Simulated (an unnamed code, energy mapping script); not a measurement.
**RbCrBr3 in a distorted perovskite structure: energy mapping under PBEsol+U (3.32 eV) (octahedra turned by 6°)**

Wanted: the magnetic order of RbCrBr3 in a distorted perovskite structure, its couplings and an estimate of its ordering temperature, by PBEsol+U (3.32 eV).

Main program and level: unnamed code; PBEsol with U = 3.32 eV on Cr d, ortho-atomic projectors; plane waves, U on orthogonalised atomic orbitals unless named otherwise, collinear spin, no spin–orbit coupling.

## 1. The structure

It takes space group P4/mbm (No. 127, tetragonal). The conventional cell has a = 7.383 Å, b = 7.383 Å, c = 5.250 Å, α = 90.00°, β = 90.00°, γ = 90.00°. Rb has 12 Br at 3.51 to 3.90 Å nearest. Nearest to Cr lie 6 Br at 2.62 Å. Br has 2 Cr at 2.62 Å and 4 Rb at 3.69 Å nearest. Br has 2 Cr at 2.62 Å and 4 Rb at 3.51 to 3.90 Å nearest. perovskite prototype, lattice guessed from radii. Farther neighbours and most contacts between anions are not listed.

This cell was built for the study (perovskite prototype, lattice guessed from radii), not taken from an experiment; the compound need not form in this structure.

The parent cell was relaxed beforehand in the unnamed code under PBEsol with U = 3.15 eV on Cr d, ortho-atomic projectors, from parallel moments.

This cell differs from the relaxed one by: octahedra turned by 6°. The bonds from the magnetic cation to the anions keep their length, so the cell shrinks in the plane.

A Hubbard U penalises fractional filling of the shell. It raises the cost of virtual hops to the neighbours, so couplings that rest on such hops usually weaken.

## 2. Seed run in the crystal's own cell

A corrected shell can settle in several orbital fillings. One parallel run, with an occupation width a fifth wider than the orders use, therefore is to supply the occupation matrices. All orders start from them.

input.yaml

```yaml
crystal:
  lattice:
    - [5.2208320674, 5.2208320674, 0.0]
    - [-5.2208320674, 5.2208320674, 0.0]
    - [0.0, 0.0, 5.24958987]
  atoms:
    - { symbol: Rb, position: [0.0, 0.5, 0.5] }
    - { symbol: Rb, position: [0.5, 0.0, 0.5] }
    - { symbol: Cr, position: [0.0, 0.0, 0.0], spin: 3.0 }
    - { symbol: Cr, position: [0.5, 0.5, 0.0], spin: 3.0 }
    - { symbol: Br, position: [0.0, 0.0, 0.5] }
    - { symbol: Br, position: [0.5, 0.5, 0.5] }
    - { symbol: Br, position: [0.276276059, 0.223723941, 0.0] }
    - { symbol: Br, position: [0.723723941, 0.776276059, 0.0] }
    - { symbol: Br, position: [0.223723941, 0.723723941, 0.0] }
    - { symbol: Br, position: [0.776276059, 0.276276059, 0.0] }
magnetization:
  spin_polarized: true
kpoints:
  mp_grid: { grid: [5, 5, 7] }
hamiltonian:
  xc: pbesol
  hubbard:
    sites: [{ species: Cr, l: d, u_eff: 3.32 }]
    projectors: ortho-atomic
scf:
  occupations: { method: fermi_dirac, width: 0.06 }
output:
  eigenvalues: true
```

Run with:

```sh
dft run input.yaml --threads 4 --pin off --max-ram 8192MiB --backend cpu --events-out ev --progress --plain --runs-dir out
```

Numbers of over 12 decimals in the logs are rounded to 6 here.

Log:

```text
Engine: dft, aarch64-unknown-linux-gnu
Pseudopotentials: kind: paw
Pseudopotential: Rb, paw, valence charge 9, recommended cutoff 420 eV (normal), Rb.paw
Pseudopotential: Cr, paw, valence charge 14, recommended cutoff 420 eV (normal), Cr.paw
Pseudopotential: Br, paw, valence charge 7, recommended cutoff 420 eV (normal), Br.paw
Functional definition: PBEsol
  exchange = pbesol_x
  correlation = pbesol_c
Crystal: 10 atoms, lattice volume = 286.177 Å³
Basis set: ecut = 420 eV, 5585 PW (Γ)
Bands: 57, of which v1, the nominal top of the filled ones, is band 44 counted from 1 (43 counted from 0)
Symmetry: 16 space group operations
Space group: P4/mbm (ITA 127), of the structure as read, at distance tolerance 6.6e-5 Å
Magnetic group: BNS 127.387 (UNI 1047), of the structure as read, at distance tolerance 6.6e-5 Å
k-points: 24 of 175
Non-local potential: Rb, projectors of the file, l = 0: 3, l = 1: 2, l = 2: 2
Non-local potential: Cr, projectors of the file, l = 0: 3, l = 1: 2, l = 2: 3, l = 3: 1
Non-local potential: Br, projectors of the file, l = 0: 2, l = 1: 2, l = 2: 2
PAW form: soft (Blöchl's): semilocal exchange-correlation on the pseudo side does not see the compensation charge
PAW frozen core: Rb, regenerated for the run's functional, and the local potential with it (the file was generated under x = pbe(κ = 0.804, μ = 0.219515), c = pbe(β = 0.066725))
PAW frozen core: Cr, regenerated for the run's functional, and the local potential with it (the file was generated under x = pbe(κ = 0.804, μ = 0.219515), c = pbe(β = 0.066725))
PAW frozen core: Br, regenerated for the run's functional, and the local potential with it (the file was generated under x = pbe(κ = 0.804, μ = 0.219515), c = pbe(β = 0.066725))
PAW one-centre angular grid: Rb, 110 points (default); XC on 64 Gauss nodes
PAW one-centre angular grid: Cr, 590 points (default); XC on 64 Gauss nodes
PAW one-centre angular grid: Br, 110 points (default); XC on 64 Gauss nodes
Initial density: superposition of atomic densities (chi_scale 0.1, normalization cell, long waves kept (reshape's long-wave potential 0.00 eV rms))
Starting moments: Σ|m| = 6 μB on 2 of 10 sites
Initial wavefunctions: pseudopotential atomic-orbital guess
Functional: x = pbesol(κ = 0.804, μ = 0.123457), c = pbesol(β = 0.046)
SCF iter   1: F=—  HF=-29559.486351 eV  |F-HF|=—  |Δ(HF+E_count)|=         —  Δρ=4.10e-2 (↑4.10e-2 ↓1.95e-2)  dr2=6.58e0  dr2_m=1.66e0  M=8.000 μB ∫|m|=8.742 μB  β_m=1.00  ethr=3.10e-3  ⟨swp⟩=10.7  Hψ=13295  notcnv=0  defer=16
preconditioner: auto → Kerker (q_TF=auto, 2.241 Å⁻¹)  [metal: Δε(μ)=0.038 eV  Ē_g=10.112 eV  σ=0.060 eV  W_gap=0.15  n_scr=46 (ndim 8)  ℏωp=18.1 eV  f_vac=0.000  D(μ)=2.11/eV (n_scr^D=4)]
[...]
SCF iter  15: F=—  HF=-29559.114441 eV  |F-HF|=—  |Δ(HF+E_count)|=   7.71e-8  Δρ=4.60e-6 (↑4.60e-6 ↓3.57e-6)  dr2=3.00e-7  dr2_m=1.20e-8  M=8.000 μB ∫|m|=8.899 μB  β_m=0.86  ethr=2.81e-9  ⟨swp⟩=2.0  Hψ=3282  notcnv=0  defer=203
SCF iter  16: F=-29559.114441 eV  HF=-29559.114441 eV  |F-HF|=1.04e-8  |Δ(HF+E_count)|=   6.59e-8  Δρ=2.10e-6 (↑2.10e-6 ↓1.27e-6)  dr2=5.00e-8  dr2_m=1.93e-9  M=8.000 μB ∫|m|=8.899 μB  ethr=1.14e-10  ⟨swp⟩=14.0  Hψ=10990  notcnv=0
SCF 1 converged in 16 iterations: F = -29559.114441 eV  dr2 = 5.00e-8
[...]
Symmetry: 8 space group operations
k-points: 36 of 175
[...]
Starting moments: Σ|m| = 6 μB on 2 of 10 sites; this step starts from the density that it was given
[...]
spin=Collinear: Kerker preconditioning applied to the charge; magnetization (m = ρ↑ − ρ↓) channel mixes plain (no charge-response kernel on spin).
[...]
an SCF along what the orbitals of the run's state read of its open shells (or to have them read: on a GPU, or by another smearing), with 8 of the crystal's symmetry operations given up (36 k-points in place of 24), reached no lower state that the run goes on to. This is no proof of a minimum
SCF converged after 16 iterations
Magnetization: 8.0000 μB (48.0000 up, 40.0000 down)
Absolute magnetization: 8.8847 μB (∫|ρ↑−ρ↓|, with the PAW one-centre terms)
Spin contamination: 0.2556 ħ² per cell (⟨S²⟩ above its minimum at these occupations)
Per-site moments (μB) at R_I (Å): [(0.00232979, 1.449436), (0.00232979, 1.449436), (3.715189, 1.082728), (3.715189, 1.082728), (-0.055933, 1.082728), (-0.055933, 1.082728), (-0.058070, 1.082728), (-0.058070, 1.082728), (-0.058070, 1.082728), (-0.058070, 1.082728)]
Free energy (F): -29559.114441 eV
Harris-Foulkes:  -29559.114441 eV  (|F-HF|=1.04e-8)
Internal energy: -29559.092762 eV  (E = F + TS)
E sigma→0 (E₀):  -29559.103601 eV
Entropy (-TS):   -0.021679 eV (-2.168 meV/atom)
Fermi energy:    5.042088 eV
--- Per-component energies (eV) ---
  E_band       = -860.464433
  E_kinetic    = 1872.082887
  E_local      = -7148.497169  (includes V_loc(G=0)·N_el)
  E_nonlocal   = 948.582117
  E_hartree    = 2682.335466
  E_xc         = -2102.166195
  E_vxc        = -1246.948394  (∫ρ·V_xc dr)
  E_hubbard    = 2.443008  (on-site DFT+U / exact-exchange correction)
  E_vhub       = -10.882238  (the Hubbard potential's part of the band-sum identity)
  E_paw        = -20701.360874  (= ΣΔE_a)
  E_vpaw       = -639.473501  (= ΣTr[D̂ρ^β])
  E_aug_tail   = 0.000698  (compensation charges beyond the density's cutoff)
  E_ewald      = -5113.633661
  E_core_change = 1.120962  (= ΣΔE_core)
  E_smearing   = -0.021679  (= −TS)
  E_closure    = 0.000000  (closes the sum)
  Σ components = -29559.114441   (vs F -29559.114441, Δ=0.00e0)
--- Band table (eV; the first three rows and the last of 48) ---
  k-point 0 ↑: bands = [... 40 lower, 3.4407, 3.4407, 3.5013, 3.5384, 3.7252, 3.7252, 3.9739, 3.9789, ... 9 higher]
  k-point 1 ↑: bands = [... 40 lower, 3.4816, 3.4816, 3.5179, 3.5807, 3.7312, 3.7312, 3.9772, 4.3672, ... 9 higher]
  k-point 2 ↑: bands = [... 40 lower, 3.5562, 3.6094, 3.6389, 3.6389, 3.7458, 3.7458, 3.9864, 4.7217, ... 9 higher]
  k-point 23 ↓: bands = [... 40 lower, 8.7406, 8.8542, 9.3582, 9.3926, 9.3998, 9.4372, 9.5727, 9.6381, ... 9 higher]
Occupation matrices written to <dir>
```

Wall time 83 s (4 threads of Arm Neoverse V2, shared host); peak memory 2.8 GiB; 5.4 min of CPU time.

Numbers from this step:

| Quantity | Value |
| --- | --- |
| final state | ferromagnetic |
| electrons in the corrected shells | 4.749, 4.749 e |
| largest moment | 3.715 μB |

## 3. Parallel start in cell A (10 atoms)

Each cell gets its own parallel run on the same mesh, so that most of the mesh error cancels in the differences.

This run holds the same structure in another cell (a 7.383 → 5.250 Å, c 5.250 → 7.383 Å).

input.yaml

```yaml
crystal:
  lattice:
    - [0.0, 0.0, 5.24958987]
    - [5.2208320674, 5.2208320674, 0.0]
    - [-5.2208320674, 5.2208320674, 0.0]
  atoms:
    - { symbol: Rb, position: [0.5, 0.0, 0.5] }
    - { symbol: Rb, position: [0.5, 0.5, 0.0] }
    - { symbol: Cr, position: [0.0, 0.0, 0.0], spin: 3.0 }
    - { symbol: Cr, position: [0.0, 0.5, 0.5], spin: 3.0 }
    - { symbol: Br, position: [0.5, 0.0, 0.0] }
    - { symbol: Br, position: [0.5, 0.5, 0.5] }
    - { symbol: Br, position: [0.0, 0.276276059, 0.223723941] }
    - { symbol: Br, position: [0.0, 0.723723941, 0.776276059] }
    - { symbol: Br, position: [0.0, 0.223723941, 0.723723941] }
    - { symbol: Br, position: [0.0, 0.776276059, 0.276276059] }
magnetization:
  spin_polarized: true
kpoints:
  mp_grid: { grid: [7, 5, 5] }
hamiltonian:
  xc: pbesol
  hubbard:
    sites:
      - { species: Cr, l: d, u_eff: 3.32 }
      - { site: 2, l: d, u_eff: 3.32, starting_ns: [{ spin: up, occupation_matrix: cr3_major }, { spin: down, occupation_matrix: cr3_minor }] }
      - { site: 3, l: d, u_eff: 3.32, starting_ns: [{ spin: up, occupation_matrix: cr4_major }, { spin: down, occupation_matrix: cr4_minor }] }
    projectors: ortho-atomic
    occupation_matrices:
      cr3_major:
        matrix:
          - [0.715, 0.0, 0.0, 0.0, 0.0]
          - [0.0, 0.994, 0.0, 0.0, 0.0]
          - [0.0, 0.0, 0.994, 0.0, 0.0]
          - [0.0, 0.0, 0.0, 0.726, 0.061]
          - [0.0, 0.0, 0.0, 0.061, 0.98]
      cr3_minor:
        matrix:
          - [0.113, 0.0, 0.0, 0.0, 0.0]
          - [0.0, 0.038, 0.0, 0.0, 0.0]
          - [0.0, 0.0, 0.038, 0.0, 0.0]
          - [0.0, 0.0, 0.0, 0.111, -0.013]
          - [0.0, 0.0, 0.0, -0.013, 0.04]
      cr4_major:
        matrix:
          - [0.715, 0.0, 0.0, 0.0, 0.0]
          - [0.0, 0.994, 0.0, 0.0, 0.0]
          - [0.0, 0.0, 0.994, 0.0, 0.0]
          - [0.0, 0.0, 0.0, 0.726, -0.061]
          - [0.0, 0.0, 0.0, -0.061, 0.98]
      cr4_minor:
        matrix:
          - [0.113, 0.0, 0.0, 0.0, 0.0]
          - [0.0, 0.038, 0.0, 0.0, 0.0]
          - [0.0, 0.0, 0.038, 0.0, 0.0]
          - [0.0, 0.0, 0.0, 0.111, 0.013]
          - [0.0, 0.0, 0.0, 0.013, 0.04]
scf:
  occupations: { method: fermi_dirac, width: 0.05 }
output:
  eigenvalues: true
```

Log:

```text
[...]
Crystal: 10 atoms, lattice volume = 286.177 Å³
Basis set: ecut = 420 eV, 5585 PW (Γ)
Bands: 57, of which v1, the nominal top of the filled ones, is band 44 counted from 1 (43 counted from 0)
[... 1 set-up line left out ...]
[...]
k-points: 24 of 175
[...]
Starting moments: Σ|m| = 6 μB on 2 of 10 sites
[...]
SCF iter   1: F=—  HF=-29560.035591 eV  |F-HF|=—  |Δ(HF+E_count)|=         —  Δρ=3.92e-2 (↑3.92e-2 ↓2.03e-2)  dr2=5.78e0  dr2_m=1.64e0  M=8.000 μB ∫|m|=8.733 μB  β_m=1.00  ethr=3.10e-3  ⟨swp⟩=10.8  Hψ=13432  notcnv=0  defer=10
[...]
SCF iter   8: F=—  HF=-29559.101630 eV  |F-HF|=—  |Δ(HF+E_count)|=   1.01e-2  Δρ=2.89e-4 (↑2.83e-4 ↓2.89e-4)  dr2=7.65e-4  dr2_m=2.33e-6  M=8.000 μB ∫|m|=8.893 μB  β_m=0.30  ethr=3.30e-6  ⟨swp⟩=2.1  Hψ=4331  notcnv=0  defer=218
[...]
spin-set hold released at iteration 8 (site moments contracting): the magnetisation degrees of freedom join the quasi-Newton model from the next iteration; the mixer history was flushed
SCF iter   9: F=—  HF=-29559.106455 eV  |F-HF|=—  |Δ(HF+E_count)|=   4.83e-3  Δρ=2.25e-4 (↑2.03e-4 ↓2.25e-4)  dr2=4.86e-4  dr2_m=4.11e-6  M=8.000 μB ∫|m|=8.894 μB  β_m=0.65  ethr=8.69e-7  ⟨swp⟩=1.0  Hψ=2518  notcnv=0  defer=218
[...]
SCF iter  15: F=-29559.111037 eV  HF=-29559.111037 eV  |F-HF|=2.76e-8  |Δ(HF+E_count)|=   6.32e-8  Δρ=3.19e-6 (↑3.19e-6 ↓1.00e-6)  dr2=5.52e-8  dr2_m=4.47e-9  M=8.000 μB ∫|m|=8.899 μB  ethr=1.14e-10  ⟨swp⟩=13.4  Hψ=12187  notcnv=0
SCF 1 converged in 15 iterations: F = -29559.111037 eV  dr2 = 5.52e-8
[...]
SCF converged after 15 iterations
Magnetization: 8.0000 μB (48.0000 up, 40.0000 down)
Absolute magnetization: 8.8847 μB (∫|ρ↑−ρ↓|, with the PAW one-centre terms)
[...]
Per-site moments (μB) at R_I (Å): [(0.00233168, 1.449436), (0.00233168, 1.449436), (3.715212, 1.082728), (3.715212, 1.082728), (-0.056027, 1.082728), (-0.056027, 1.082728), (-0.057993, 1.082728), (-0.057993, 1.082728), (-0.057993, 1.082728), (-0.057993, 1.082728)]
Free energy (F): -29559.111037 eV
[...]
Internal energy: -29559.095091 eV  (E = F + TS)
E sigma→0 (E₀):  -29559.103064 eV
Entropy (-TS):   -0.015947 eV (-1.595 meV/atom)
Fermi energy:    5.041599 eV
[...]
--- Specified on-site occupations, and those of the state reported ---
  electrons in the specified blocks: 9.4980 specified, 9.4991 found
  site 3 (l=d) ↑: largest change of an orbital's occupation 0.0019; electrons 4.4090 specified, 4.4099 found; spectral distance 0.0017
[...]
site 2 (l=d) ↓: largest change of an orbital's occupation 0.0003; electrons 0.3400 specified, 0.3397 found; spectral distance 0.0004
[...]
--- Band table (eV; the first three rows and the last of 48) ---
  k-point 0 ↑: bands = [... 40 lower, 3.4408, 3.4408, 3.5017, 3.5395, 3.7249, 3.7249, 3.9705, 3.9817, ... 9 higher]
  k-point 1 ↑: bands = [... 40 lower, 3.2117, 3.4576, 3.5536, 3.5572, 3.6836, 3.7016, 4.0308, 4.1648, ... 9 higher]
  k-point 2 ↑: bands = [... 40 lower, 3.3567, 3.4148, 3.4789, 3.5250, 3.5757, 3.6371, 4.0969, 4.1409, ... 9 higher]
  k-point 23 ↓: bands = [... 40 lower, 8.7416, 8.8551, 9.3591, 9.3920, 9.3992, 9.4382, 9.5720, 9.6374, ... 9 higher]
Occupation matrices written to <dir>
```

Wall time 16 s (4 threads); peak memory 1.1 GiB.

Spin moment in the sphere by atom:

```tsv
atom	spin moment in the sphere (μB)
Rb1	0.00
Rb2	0.00
Cr3	3.72
Cr4	3.72
Br5	-0.06
Br6	-0.06
Br7	-0.06
Br8	-0.06
Br9	-0.06
Br10	-0.06
```

The run ends ferromagnetic.

## 4. Compensated +− start in cell A (10 atoms)

This order reverses 4 of the 4 neighbours at 5.22 Å, counted for an average magnetic atom.

Edit input.yaml of step 3 so:

```diff
@@ -9,3 +9,3 @@
     - { symbol: Cr, position: [0.0, 0.0, 0.0], spin: 3.0 }
-    - { symbol: Cr, position: [0.0, 0.5, 0.5], spin: 3.0 }
+    - { symbol: Cr, position: [0.0, 0.5, 0.5], spin: -3.0 }
     - { symbol: Br, position: [0.5, 0.0, 0.0] }
@@ -26,3 +26,3 @@
       - { site: 2, l: d, u_eff: 3.32, starting_ns: [{ spin: up, occupation_matrix: cr3_major }, { spin: down, occupation_matrix: cr3_minor }] }
-      - { site: 3, l: d, u_eff: 3.32, starting_ns: [{ spin: up, occupation_matrix: cr4_major }, { spin: down, occupation_matrix: cr4_minor }] }
+      - { site: 3, l: d, u_eff: 3.32, starting_ns: [{ spin: up, occupation_matrix: cr4_minor }, { spin: down, occupation_matrix: cr4_major }] }
     projectors: ortho-atomic
```

Log:

```text
[...]
Crystal: 10 atoms, lattice volume = 286.177 Å³
Basis set: ecut = 420 eV, 5585 PW (Γ)
Bands: 57, of which v1, the nominal top of the filled ones, is band 44 counted from 1 (43 counted from 0)
[... 1 set-up line left out ...]
[...]
k-points: 28 of 175
[...]
Starting moments: Σ|m| = 6 μB on 2 of 10 sites
Starting magnetic order: altermagnet, g-wave, planar spin-momentum locking; spin-degenerate planes through Γ normal to [0 0 1], [0 1 -1], [0 1 0], [0 1 1] of the run's lattice
[...]
SCF iter   1: F=—  HF=-29559.562960 eV  |F-HF|=—  |Δ(HF+E_count)|=         —  Δρ=3.07e-2 (↑3.07e-2 ↓3.07e-2)  dr2=5.82e0  dr2_m=1.55e0  M=-0.000 μB ∫|m|=8.479 μB  β_m=1.00  ethr=3.10e-3  ⟨swp⟩=8.2  Hψ=14405  notcnv=0  defer=175
[...]
SCF iter  15: F=—  HF=-29558.854997 eV  |F-HF|=—  |Δ(HF+E_count)|=   2.28e-2  Δρ=1.28e-2 (↑1.12e-2 ↓1.28e-2)  dr2=2.04e0  dr2_m=5.13e-2  M=1.029 μB ∫|m|=8.550 μB  β_m=0.30  ethr=6.82e-5  ⟨swp⟩=1.8  Hψ=3067  notcnv=0  defer=301
[...]
spin-set hold released at iteration 15 (site moments' squared step at or under half its running peak, from the soft ceiling on): the magnetisation degrees of freedom join the quasi-Newton model from the next iteration; the mixer history was flushed
SCF iter  16: F=—  HF=-29558.612654 eV  |F-HF|=—  |Δ(HF+E_count)|=   2.42e-1  Δρ=6.73e-3 (↑4.74e-3 ↓6.73e-3)  dr2=8.26e-2  dr2_m=4.76e-2  M=0.640 μB ∫|m|=8.555 μB  β_m=0.31  ethr=6.82e-5  ⟨swp⟩=4.6  Hψ=6914  notcnv=0  defer=299
[...]
SCF iter  36: F=-29558.647426 eV  HF=-29558.647426 eV  |F-HF|=1.72e-9  |Δ(HF+E_count)|=   5.79e-8  Δρ=8.51e-7 (↑6.24e-7 ↓8.51e-7)  dr2=9.62e-9  dr2_m=4.91e-10  M=0.512 μB ∫|m|=8.446 μB  ethr=1.14e-10  ⟨swp⟩=15.5  Hψ=14471  notcnv=0
SCF 1 converged in 36 iterations: F = -29558.647426 eV  dr2 = 9.62e-9
[...]
SCF converged after 36 iterations
Magnetization: 0.5119 μB (44.2559 up, 43.7441 down)
Absolute magnetization: 8.4409 μB (∫|ρ↑−ρ↓|, with the PAW one-centre terms)
[...]
Per-site moments (μB) at R_I (Å): [(-0.000122227, 1.449436), (-0.000122227, 1.449436), (3.772631, 1.082728), (-3.461347, 1.082728), (-0.044016, 1.082728), (0.017119, 1.082728), (0.028492, 1.082728), (0.028492, 1.082728), (0.028492, 1.082728), (0.028492, 1.082728)]
Free energy (F): -29558.647426 eV
[...]
Internal energy: -29558.632125 eV  (E = F + TS)
E sigma→0 (E₀):  -29558.639776 eV
Entropy (-TS):   -0.015301 eV (-1.530 meV/atom)
Fermi energy:    5.204551 eV
[...]
--- Specified on-site occupations, and those of the state reported ---
  electrons in the specified blocks: 9.4980 specified, 9.3911 found
[...]
--- Band table (eV; the first three rows and the last of 56) ---
  k-point 0 ↑: bands = [... 40 lower, 3.4320, 3.4341, 3.6356, 4.7647, 4.7903, 7.7210, 8.2180, 8.3469, ... 9 higher]
  k-point 1 ↑: bands = [... 40 lower, 3.5403, 3.5511, 3.5798, 4.8071, 4.8801, 8.0732, 8.1962, 8.3534, ... 9 higher]
  k-point 2 ↑: bands = [... 40 lower, 3.4940, 3.6305, 3.6581, 4.8254, 5.0558, 7.9670, 8.2809, 8.3641, ... 9 higher]
  k-point 27 ↓: bands = [... 40 lower, 3.4157, 3.7364, 3.7965, 5.3817, 5.4410, 9.5099, 9.6126, 9.6254, ... 9 higher]
Occupation matrices written to <dir>
```

Wall time 35 s (4 threads); peak memory 1.3 GiB.

Spin moment in the sphere by atom:

```tsv
atom	spin moment in the sphere (μB)
Rb1	0.00
Rb2	0.00
Cr3	3.77
Cr4	-3.46
Br5	-0.04
Br6	0.02
Br7	0.03
Br8	0.03
Br9	0.03
Br10	0.03
```

The run ends ferrimagnetic, 231.64 meV a magnetic atom above the parallel order of its cell, a difference that unlike orbital or electronic states can set, not exchange alone (energies taken at zero occupation width, not the printed F).

## 5. From energies to couplings

Each energy difference is a sum of couplings weighted by the pairs that the order reverses. A few near shells are fitted to the differences by least squares. Energies are those extrapolated to zero occupation width, not the free energies F.

The orders side by side; each is measured from the parallel order in the same cell and on the same mesh:

```tsv
order	atoms	energy (meV a magnetic atom)	moments (μB)	moments kept as typed	opposed neighbours at 5.22 Å
parallel	10	0.00	3.72	yes	0
compensated +−	10	231.64	3.46 to 3.77	yes	4
```

The Heisenberg fit (each pair counts twice, positive J is ferromagnetic):

```tsv
pair	distance (Å)	neighbours	J (meV)
Cr–Cr	5.22	4	29.0
```

## 6. What came out

```
couplings : not to be trusted
```

Between the runs the occupations of the corrected shell change by more than 0.2 electrons in one orbital, or the parallel runs differ in their moments. Whether a run was caught in another orbital state or the shell answers to the reversal itself, the energy differences hold more than the exchange of fixed moments, so a Heisenberg reading is in doubt. The cell was built from a prototype and relaxed before the change was imposed without further relaxation; a distortion that needs a larger cell, or another structure that the compound may prefer, is not captured.

[Logs and program files are shortened in this print: banners, set-up blocks, solver, clock and traceback lines can be left out without a mark of their own.]

[Logs are printed without paths, hosts, clocks, repeated set-up lines and the standing remarks that a program may print on its own settings, such as how far it seeks lower states.]

[Hosts, paths, dates, database ids (printed as entryN), source tags and the programs' standing remarks are cut or masked in the printed files.]

[Where a cell is said to come from a database of computed structures, the database is the Materials Project.]
